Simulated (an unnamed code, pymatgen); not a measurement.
# Cd3Cu: diffraction from a script

Aim: the powder lines of Cd3Cu, from the structure by a short script. The structure is made up (other elements in a known structure type) and was relaxed with DFT (PBE) in that symmetry; it need not be stable.

Library: pymatgen 2026.9.24; kinematic powder X-ray diffraction, neutral independent atoms without anomalous dispersion, Lorentz-polarisation factor of an unpolarised beam without monochromator.

## Run 1: Ag Kα (mean) X-rays, λ = 0.560885 Å

sample.cif:

```cif
data_sample
_cell_length_a 6.73501
_cell_length_b 6.73501
_cell_length_c 6.73501
_cell_angle_alpha 90.0000
_cell_angle_beta 90.0000
_cell_angle_gamma 90.0000
_space_group_name_H-M_alt 'P 1'
_space_group_IT_number 1
loop_
_space_group_symop_operation_xyz
  'x,y,z'
loop_
_atom_site_label
_atom_site_type_symbol
_atom_site_fract_x
_atom_site_fract_y
_atom_site_fract_z
_atom_site_occupancy
  Cd1 Cd 0.500000 0.000000 0.000000 1
  Cd2 Cd 0.250000 0.250000 0.750000 1
  Cd3 Cd 0.250000 0.750000 0.750000 1
  Cd4 Cd 0.500000 0.500000 0.500000 1
  Cd5 Cd 0.250000 0.750000 0.250000 1
  Cd6 Cd 0.250000 0.250000 0.250000 1
  Cd7 Cd 0.000000 0.000000 0.500000 1
  Cd8 Cd 0.750000 0.250000 0.250000 1
  Cd9 Cd 0.750000 0.750000 0.250000 1
  Cd10 Cd 0.000000 0.500000 0.000000 1
  Cd11 Cd 0.750000 0.750000 0.750000 1
  Cd12 Cd 0.750000 0.250000 0.750000 1
  Cu1 Cu 0.000000 0.000000 0.000000 1
  Cu2 Cu 0.000000 0.500000 0.500000 1
  Cu3 Cu 0.500000 0.000000 0.500000 1
  Cu4 Cu 0.500000 0.500000 0.000000 1
```

File run.py:

```python
from pymatgen.analysis.diffraction.xrd import XRDCalculator
from pymatgen.core import Structure

s = Structure.from_file("sample.cif")
print(s.composition.formula, "|", len(s), "sites | density %.3f g/cm^3" % s.density)
calc = XRDCalculator(wavelength="AgKa", debye_waller_factors={"Cd": 0.38, "Cu": 0.33})
pat = calc.get_pattern(s, two_theta_range=(2, 35))
rows = sorted(zip(pat.y, pat.x, pat.d_hkls, pat.hkls), key=lambda r: -r[0])[:25]
print("the strongest lines\n     I   2theta       d  hkl")
for i, tt, d, hkls in rows:
    print("%6.1f %8.3f %7.4f  " % (i, tt, d) + " ".join("(" + " ".join(map(str, h["hkl"])) + ")x%d" % h["multiplicity"] for h in hkls))
```

```console
$ python run.py
```

```text
Cd12 Cu4 | 16 sites | density 8.714 g/cm^3
the strongest lines
     I   2theta       d  hkl
 100.0   13.527  2.3812  (2 2 0)x12
  36.4   23.541  1.3748  (4 2 2)x24
  17.9   19.176  1.6838  (4 0 0)x6
  14.4   30.538  1.0649  (6 2 0)x24
  10.9   27.248  1.1906  (4 4 0)x12
   3.4   33.535  0.9721  (4 4 4)x8
   2.8    8.272  3.8885  (1 1 1)x8
   1.5   15.876  2.0307  (3 1 1)x24
   1.5    9.554  3.3675  (2 0 0)x6
   0.7   20.915  1.5451  (3 3 1)x24
   0.6   21.464  1.5060  (4 2 0)x24
   0.5   24.991  1.2962  (3 3 3)x8 (5 1 1)x24
   0.5   28.522  1.1384  (5 3 1)x48
   0.5   16.587  1.9442  (2 2 2)x8
   0.3   28.936  1.1225  (6 0 0)x6 (4 4 2)x24
   0.3   34.599  0.9431  (7 1 1)x24 (5 5 1)x24
   0.2   31.692  1.0271  (5 3 3)x24
   0.2   32.068  1.0153  (6 2 2)x24
   0.1   34.947  0.9340  (6 4 0)x24
```

Run time: 1.2 s on 4 threads of Arm Neoverse V2, with other jobs on the host, peak memory 0.18 GiB.

19 lines are printed; the strongest is 220 at 13.53° (d = 2.381 Å).

**Reading.** The cell of run 1 is cubic, Fm-3m. All indices obey h, k, l all odd or all even, so the lattice is face-centred (F). The space group sets no further condition on zones or rows. Absences alone leave F23, Fm-3, F432, F-43m and Fm-3m; intensities must choose among them.

[Logs are printed without paths, hosts, clocks, repeated set-up lines and the standing remarks that a program may print on its own settings, such as how far it seeks lower states.]

[A formula made up here can match a known compound.]
